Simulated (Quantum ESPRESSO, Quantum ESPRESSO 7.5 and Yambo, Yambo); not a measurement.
**Excitons of GeH (chair-type functionalised monolayer) on ever denser meshes**

Wanted: excitons and ε₂ of GeH (chair-type functionalised monolayer), with cost.

Main program and level: Quantum ESPRESSO 7.5 and Yambo 5.3.0; PBE and many-body steps on it, plane waves.

### Step 1. The structure

The cell holds 4 atoms: 2 Ge and 2 H. Its edges and angles: a = 4.071 Å, b = 4.071 Å, c = 17.000 Å, α = 90.0°, β = 90.0°, γ = 120.0°. Vacuum lies along c.

The structure was relaxed with PBE. The runs that relaxed it are not among those shown.

### Step 2. Empty states on the mesh, 6×6×1 mesh, 137 bands

This step: Quantum ESPRESSO 7.5; DFT, PBE, plane waves, norm-conserving pseudopotentials.

The sums over transitions need many empty states on a uniform mesh; this step solves for them.

File pw.in:

```
&control
  calculation = 'nscf'
  prefix = 'x'
  outdir = 'o'
  pseudo_dir = 'pseudo'
/
&system
  ibrav = 0
  nat = 4
  ntyp = 2
  ecutwfc = 116.0
  nbnd = 137
  force_symmorphic = .true.
/
&electrons
  conv_thr = 1e-9
  electron_maxstep = 80
  diago_full_acc = .true.
  diago_thr_init = 5e-6
/
ATOMIC_SPECIES
  Ge 72.63 Ge.upf
  H 1.008 H.upf
CELL_PARAMETERS angstrom
  4.0713161143 -0.0000000001 0.0000000000
  -2.0356580571 3.5258631818 0.0000000000
  0.0000000000 0.0000000000 17.0000000000
ATOMIC_POSITIONS crystal
  Ge 0.3333333333 0.6666666667 0.5216208594
  Ge 0.6666666667 0.3333333333 0.4783791406
  H 0.3333333333 0.6666666667 0.6128782316
  H 0.6666666667 0.3333333333 0.3871217684
K_POINTS automatic
  6 6 1 0 0 0
```

The run is started by

```
OMP_NUM_THREADS=1 mpirun -n 4 pw.x -nk 4 -in pw.in > pw.out
```

The program printed:

```text
Program PWSCF v.7.5 starts

     This program is part of the open-source Quantum ESPRESSO suite
     for quantum simulation of materials; please cite
         "P. Giannozzi et al., J. Phys.:Condens. Matter 21 395502 (2009);
         "P. Giannozzi et al., J. Phys.:Condens. Matter 29 465901 (2017);
         "P. Giannozzi et al., J. Chem. Phys. 152 154105 (2020);
     in publications or presentations arising from this work. More details at

     Atomic positions and unit cell read from directory:
     o/x.save/

     Message from routine setup:
[...]
-165.0928-165.0918-112.2409-112.2390-112.2334-112.2313-112.1937-112.1934
[...]
20.2596  20.3841  20.7849  21.0222  21.2818  21.4022  21.4307  21.9081
     [... 6 further rows ...]
    33.0644  33.2349  33.3223  33.6353  33.6678  33.7355  33.8782  33.9240
    34.1381

          k =-0.0000-0.5774 0.0000 ( 34740 PWs)   bands (ev):

     [... further k-points ...]

     highest occupied, lowest unoccupied level (ev):    -2.0913   -1.0835

     XML data file, pseudopotentials, collected wavefunctions

=------------------------------------------------------------------------------=
   JOB DONE.
=------------------------------------------------------------------------------=
```

It took 1.7 min on 4 MPI ranks of Arm Neoverse V1, shared host; peak memory 2.1 GiB; 6.9 min of CPU time.

This step gave:

```
gap                                                           : 1.008 eV
k of the valence top                                          : 0, 0, 0
k of the conduction bottom                                    : 0, 0, 0
least direct gap                                              : 1.008 eV
k points computed                                             : 7
lowest point of the top converged band, above the valence top : 35.09 eV
```

On this mesh the gap is 1.008 eV.

The density comes from a self-consistent run that is not shown.

### Step 3. Conversion and set-up

This step: Yambo 5.3.0; conversion and set-up on PBE, plane waves, norm-conserving pseudopotentials.

The states are converted to the many-body program's format and the q mesh is built.

The run is started by

```
(cd o/x.save; p2y > p2y.log; mv SAVE ../..); yambo > setup.log
```

The program printed:

```text
 Yambo, version 5.3.0

 [02] CORE Variables Setup
 =========================

  [02.01] Unit cells
  ==================

  Cell kind             :  HCP
  Atoms in the cell     :  Ge  H
  number of Ge atoms    :  2
  number of H  atoms    :  2

  List of atomic masses
  Mass of Ge    :  72.63000
  Mass of H     :  1.008000

  List of atomic coordinates    : [cc]
  Ge1       : -0.32169E-09   4.4419       16.757      order 1
  Ge2       :   3.84684   2.22097  15.36809  order 2
  H1       : -0.32169E-09   4.4419       19.689      order 3
[...]
BZ  Q-points                                      :   36

 K/Q-points units:
 rlu = crystal or reduced units; cc = cartesian coordinates; iku = interal k-units

 Q [1]          [rlu]:  0.000000  0.000000  0.000000
 Q [2]          [rlu]: -0.18861E-17  0.16667       0.0000
 Q [3]          [rlu]: -0.37721E-17  0.33333       0.0000
 Q [4]          [rlu]:  0.56582E-17 -0.50000       0.0000
 Q [5]          [rlu]:  0.166667  0.166667  0.000000
 Q [6]          [rlu]:  0.166667  0.333333  0.000000
 Q [7]          [rlu]:  0.333333  0.333333  0.000000

  [03.01] X indexes
  =================

   [03.01.01] Sigma indexes
   ========================

 [06] Game Over & Game summary
```

### Step 4. Screening and self-energy, 6×6×1 mesh, 137 bands, screening to 108.8 eV

Now the one-shot GW correction: screening in the RPA, then the self-energy of the levels asked for.

This step: G0W0 on PBE, plane waves, norm-conserving pseudopotentials.

File gw1.in:

```
HF_and_locXC
gw0
dyson
ppa
em1d
rim_cut
rim_w
RandQpts= 3000000
RandGvec= 100 RL
CUTGeo= "slab z"
RandGvecW= 9 RL
EXXRLvcs= 116 Ry
VXCRLvcs= 464 Ry
Chimod= "HARTREE"
% BndsRnXp
 1 | 137 |
%
NGsBlkXp= 8 Ry
% LongDrXp
 1 | 1 | 0 |
%
% GbndRnge
 1 | 137 |
%
DysSolver= "n"
ExtendOut
PPAPntXp= 27.21138 eV
% QPkrange
 1 | 7 | 21 | 24 |
%
```

The run is started by

```
OMP_NUM_THREADS=1 mpirun -n 4 yambo -F gw1.in -J gw1 -C gw1 > gw1.log
```

The program printed:

```text
 Yambo, version 5.3.0

 [02] CORE Variables Setup
 =========================

  [... cell, symmetries and grids as in the set-up ...]

  [02.05] Energies & Occupations
  ==============================

  [X] === General ===
  [X] Electronic Temperature                        :  0.000000  0.000000 [eV K]
  [X] Bosonic    Temperature                        :  0.000000  0.000000 [eV K]
  [X] Finite Temperature mode                       : no
  [X] El. density                                   :  0.18850E+24 [cm-3]
[...]
Sx RL components                                 :   34749

  QP @ state[ 1 ] K range                          :   1   7
  QP @ state[ 1 ] b range                          :  21  24
  GF energies kind                                 : Perdew, Burke & Ernzerhof(X)+Perdew, Burke & Ernzerhof(C)
  GF WF`s kind                                     : Perdew, Burke & Ernzerhof(X)+Perdew, Burke & Ernzerhof(C)
  Xs energies kind                                 : Perdew, Burke & Ernzerhof(X)+Perdew, Burke & Ernzerhof(C)
  Xs WF`s kind                                     : Perdew, Burke & Ernzerhof(X)+Perdew, Burke & Ernzerhof(C)

 [14] Game Over & Game summary
```

Numbers from this step:

| Item | Value |
| --- | --- |
| G0W0 gap on the mesh | 2.140 eV |
| starting gap on the mesh | 1.008 eV |
| k of the valence top | 0, 0, 0 |
| k of the conduction bottom | 0, 0, 0 |
| least direct G0W0 gap on the computed points | 2.140 eV |

The gap on the mesh goes from 1.01 eV to 2.14 eV, a correction of +1.13 eV.

The gap opens by 1.132 eV; the next steps shift the empty bands rigidly by 1.132 eV.

### Step 5. Excitons

Light makes an electron and a hole together. The Bethe-Salpeter equation adds their screened attraction and their exchange, in a window of bands around the gap.

This step: Bethe-Salpeter equation on PBE with a scissors shift, plane waves, norm-conserving pseudopotentials.

File bse2.in:

```
optics
bss
bse
em1s
dipoles
rim_cut
rim_w
RandQpts= 3000000
RandGvec= 100 RL
CUTGeo= "slab z"
RandGvecW= 9 RL
Chimod= "HARTREE"
BSKmod= "SEX"
BSEmod= "resonant"
BSSmod= "d"
BSENGexx= 30 Ry
BSENGBlk= 6 Ry
% BSEQptR
 1 | 1 |
%
% BSEBands
 21 | 28 |
%
% BEnRange
 0 | 7 | eV
%
% BDmRange
 0.1 | 0.1 | eV
%
BEnSteps= 141
% BLongDir
 1 | 0 | 0 |
%
% BndsRnXs
 1 | 76 |
%
NGsBlkXs= 6 Ry
% LongDrXs
 1 | 1 | 0 |
%
% KfnQP_E
 1.132 | 1.0 | 1.0 |
%
WRbsWF
```

The run is started by

```
OMP_NUM_THREADS=1 mpirun -n 4 yambo -F bse2.in -J bse2 -C bse2 > bse2.log
```

The program printed:

```text
 Yambo, version 5.3.0

 [02] CORE Variables Setup
 =========================

  [... cell, symmetries and grids as in the set-up ...]

  [02.05] Energies & Occupations
  ==============================

  [X] === General ===
  [X] Electronic Temperature                        :  0.000000  0.000000 [eV K]
  [X] Bosonic    Temperature                        :  0.000000  0.000000 [eV K]
  [X] Finite Temperature mode                       : no
  [X] El. density                                   :  0.18850E+24 [cm-3]
  [X] Fermi Level                                   : -2.091276 [eV]

  [X] === Gaps and Widths ===
  [X] Conduction Band Min                           :  1.007750 [eV]
  [X] Valence Band Max                              :  0.000000 [eV]
  [X] Filled Bands                                  :  23
  [X] Empty Bands                                   :   24  137
  [X] Direct Gap                                    :  1.007750 [eV]
  [X] Direct Gap localized at k                     :  1
  [X] Indirect Gap                                  :  1.007750 [eV]
  [X] Indirect Gap between kpts                     :  1  1
  [X] Last valence band width                       :  3.002820 [eV]
  [X] 1st conduction band width                     :  3.376807 [eV]

 [03] Transferred momenta grid and indexing
 ==========================================

 [BZ sampling] Q-grid is User defined and/or read from the database

 IBZ Q-points                                      :   7
 BZ  Q-points                                      :   36

 K/Q-points units:
 rlu = crystal or reduced units; cc = cartesian coordinates; iku = interal k-units

 Q [1]          [rlu]:  0.000000  0.000000  0.000000
 Q [2]          [rlu]: -0.18861E-17  0.16667       0.0000
 Q [3]          [rlu]: -0.37721E-17  0.33333       0.0000
 Q [4]          [rlu]:  0.56582E-17 -0.50000       0.0000
 Q [5]          [rlu]:  0.166667  0.166667  0.000000
 Q [6]          [rlu]:  0.166667  0.333333  0.000000
 Q [7]          [rlu]:  0.333333  0.333333  0.000000

  [03.01] X + BSE indexes
  =======================

   [03.01.01] Sigma indexes
   ========================

 [04] Coloumb potential Random Integration (RIM)
 ===============================================

 Performing RIM of v_slab

  [04.01] RIM initialization
  ==========================

  * Diagonal components only detected *

  8 x (sBL volume)        :  0.033472 [a.u.]
  sBZ random points       :  3000000
  Points outside the sBZ  :  24000829
  RL volume               :  0.150624 [a.u.]
  Integrated volume       :  0.150619 [a.u.]

  [04.02] RIM integrals
  =====================

  Gamma point sphere radius             :  0.036904 [a.u.]
  Points outside the sphere             :  2398884
  [Int_sBZ(q=0) 1/q^2]*(Vol_sBZ)^(-1/3) =:  7.533495
                                 should be <:  7.795600

  Summary of Coulomb integrals for non-metallic bands |Q|[au] RIM/Bare

  Q [1] 0.100000E-4 0.966378 * Q [2] 0.157168 1.019306
  Q [5] 0.272223 1.030430 * Q [3] 0.314336 1.027095
  Q [6] 0.415828 1.018589 * Q [4] 0.471504 1.015058
  Q [7] 0.544446 1.011461
  Non-periodic chartesian directions : none
  Optical renormalization            :  32.12534 [au]
  Polarizability dimension           : length

 [05] Coloumb potential CutOffslab
 =================================

 Cut directionsZ
 Slab Cutoff:Z
 Symmetry test passed : yes

 [WARNING] [Xs] User bands 1-76 break level degeneracy

 [06] External/Internal QP corrections
 =====================================

 [QP_apply] Action to be applied: USER defined scissor

  [06.01]  QP corrections report
  ==============================

  [K+QP] === General ===
  [K+QP] Electronic Temperature                     :  0.000000  0.000000 [eV K]
  [K+QP] Bosonic    Temperature                     :  0.000000  0.000000 [eV K]
  [K+QP] Finite Temperature mode                    : no
  [K+QP] El. density                                :  0.18850E+24 [cm-3]
  [K+QP] Fermi Level                                :  0.000000 [eV]

[...]
[WARNING] [r,Vnl^pseudo] included in position and velocity dipoles.

  [WARNING] In case H contains other non local terms, these are neglected

 [08] Static Dielectric Matrix
 =============================

 [WR./bse2//ndb.em1s]------------------------------------------------------------
  Brillouin Zone Q/K grids (IBZ/BZ)                :    7   36    7   36
  RL vectors                                       :   39853 [WF]
  Coulomb cutoff potential                         : slab z
  Electronic Temperature                           :  0.000000 [K]
  Bosonic    Temperature                           :  0.000000 [K]
  Static diel. fun.  energies                      : Perdew, Burke & Ernzerhof(X)+Perdew, Burke & Ernzerhof(C)
  wavefunctions                                    : Perdew, Burke & Ernzerhof(X)+Perdew, Burke & Ernzerhof(C)
  Global Gauge                                     : length
  X matrix size                                    :   379
  X band range                                     :    1   76
  X e/h energy range                               : -1.000000 -1.000000 [eV]
  X Time ordering                                  : T
  X Hxc Kernel                                     : HARTREE
  X Drude frequency                                :  0.000000  0.000000
  X poles                                          :  100.0000 [o/o]
  RL vectors in the sum                            :   39853
  [r,Vnl] included                                 : yes
  Field direction                                  :  0.707107E-5  0.707107E-5   0.00000
  BZ energy Double Grid                            : no
  BZ energy DbGd points                            : 0
  BZ Q point size factor                           : -1.000000
  X Optical Averaged directions                    : none

 [09] Bethe Salpeter Equation driver
 ===================================

 [WARNING] Coulomb cutoff at q=0. Default/Suggested Lkind= bar

  [09.01] Bethe Salpeter Equation @q1
  ===================================

   [09.01.01] Transition pre-analysis @q1
   ======================================

   [09.01.02] Transition Groups build-up @q1
   =========================================

   [BSK] Transition groups (total):  14
   [BSK] Size (resonant):   540
   [BSK]         (total):   540
   [BSK] N. of matrices :  1

   [09.01.03] Loading Dipoles @q1
   ==============================

   [09.01.04] Independent Particles properties @q1
   ===============================================

   Optical renormalization       :  32.12534 [a.u.]
   Polarizability dimension      : length

   ==========================================================

   [BSE] Exchange components :   4593
   [BSE] Correlation components :   379  1709

    [09.01.05.01] RIM-W interpolation
    =================================

    [WARNING] RIM-W works only for 2D semiconductors with slab cutoff
    Found compatible q grid: 2D
    q_min[ 1 ]:  0.16667      0.23454E-11   0.0000     [rlu]
     0.166667  0.083333  0.000000 [iku]
    q_min[ 2 ]:  0.18861E-17  0.16667       0.0000     [rlu]
     0.47270E-11  0.16667       0.0000     [iku]
    G-vectors :   9
    G-vectors loaded:   63
    Number of interpolated frequencies:  1

    Evaluating coefficients q = 0

    [09.01.05.02] RIM-W integrals
    =============================

    8 x (sBL volume)        :  0.033472 [a.u.]
    sBZ random points       :  3000000
    Points outside the sBZ  :  24000829
    RL volume               :  0.150624 [a.u.]
    Integrated volume       :  0.150619 [a.u.]

    [09.01.05.03] RIM integrals
    ===========================

    Comparison between head Wc = W - v averages: < Wc > [au] RIM-W/RIM

     < -Wc [Q = 1] > 0.347722E-1 0.768411E-4 * < -Wc [Q = 2] > 0.003589 0.003415
     < -Wc [Q = 3] > 0.598112E-3 0.581871E-3 * < -Wc [Q = 4] > 0.194398E-3 0.191478E-3
     < -Wc [Q = 5] > 0.896783E-3 0.869883E-3 * < -Wc [Q = 6] > 0.282677E-3 0.278761E-3
     < -Wc [Q = 7] > 0.133064E-3 0.132126E-3

    Comparison between head Wc = W - v averages: < Wc > [au] RIM-W/RIM

     < -Wc [G = 1,G`=0] > 0.347722E-1 0.768411E-4 * < -Wc [G = 2,G`=0] >-0.001723 0.000000
     < -Wc [G = 3,G`=0] >-0.001723 0.000000 * < -Wc [G = 4,G`=0] > 0.118118E-3  0.00000
     < -Wc [G = 5,G`=0] > 0.118105E-3  0.00000 * < -Wc [G = 6,G`=0] >-0.305836E-4  0.00000
     < -Wc [G = 7,G`=0] >-0.305700E-4  0.00000 * < -Wc [G = 8,G`=0] > 0.454912E-6  0.00000
     < -Wc [G = 9,G`=0] > 0.453702E-6  0.00000

    [09.01.05.04] Screened interaction header I/O
    =============================================

    [09.01.05.05] Main kernel loop
    ==============================

    [09.01.05.06] Wave-Function Phases
    ==================================

    [BSE] WF phases found       :  76.78571 [o/o]

   [09.01.06] BSE solver(s) @q1
   ============================

   [09.01.07] Diago Solver @q1
   ===========================

 [12] Game Over & Game summary
```

This step gave:

```yaml
transitions_in_the_window: 540
direct_gap_of_the_transition_levels: 2.140 eV
lowest_state: 1.350 eV
first_strong_exciton_over_a_fiftieth_of_the_strongest_listed: 1.350 eV
binding_of_the_lowest_state_below_the_direct_gap: 0.7900 eV
```

The lowest state lies at 1.350 eV, 0.790 eV under the direct gap.

Lines within 3 meV are set at the lowest of them, and the highest group, which the list may cut short, is left out. Lines of the exciton spectrum (strongest = 100):

```
position (eV)  lines merged  strength, relative
        1.350             2                 100
        3.127             2                  64
        3.167             1                 0.0
        3.244             1                 0.0
        3.266             2                 0.0
        3.553             3                  19
        3.678             3                 0.0
        3.799             1                 0.0
        3.857             3                 0.6
        4.253             2                 0.0
        4.471             1                 0.0
        4.495             2                 5.0
```

The Im polarisability of the sheet has structure finer than the step of the table below, so its rows give means over 0.2 eV, whole bins alone (the curve runs from 0 to 7 eV). Peaks (eV: height): BSE 1.35: 88.5, 3.15: 54.9; no electron-hole interaction 2.15: 74.7, 4.05: 34.7, 4.40: 34.7.

Sheet polarisability (bohr); field along x; broadening 0.1 eV; transition window only. Limits: finite bands, cutoff and mesh; no spin-orbit coupling; exciton not shown settled in the k mesh. The Im polarisability of the sheet by photon energy; means over each step:

```csv
photon energy (eV),BSE,no electron-hole interaction
0.2,0.759,0.256
0.4,1.08,0.310
0.6,1.69,0.385
0.8,3.07,0.494
1.0,7.39,0.664
1.2,32.9,0.947
1.4,63.2,1.48
1.6,14.2,2.71
1.8,4.76,6.65
2.0,2.63,30.4
2.2,2.00,52.0
2.4,2.03,11.3
2.6,2.83,3.88
2.8,6.04,2.14
3.0,26.3,1.57
3.2,38.3,1.47
3.4,13.9,1.75
3.6,15.3,2.82
3.8,4.68,7.59
4.0,2.18,27.7
4.2,1.65,17.4
4.4,3.35,29.7
4.6,3.15,20.0
4.8,1.59,5.53
5.0,1.07,2.91
5.2,1.19,4.80
5.4,2.08,3.27
5.6,3.48,1.46
5.8,2.80,1.16
6.0,2.83,1.21
6.2,3.28,2.38
6.4,3.19,4.71
6.6,3.09,3.92
6.8,2.39,3.78
```

[end of part 1 of 4]

[Paths, hosts, dates, memory and timing lines, banners, echoed tables and standing remarks are left out of the program output.]

[Logs are printed without paths, hosts, clocks, repeated set-up lines and the standing remarks that a program may print on its own settings, such as how far it seeks lower states.]

[Runs of the session that timed out or met a known fault of the program may be left out.]

[Hosts, paths, dates, database ids (printed as entryN), source tags and the programs' standing remarks are cut or masked in the printed files.]
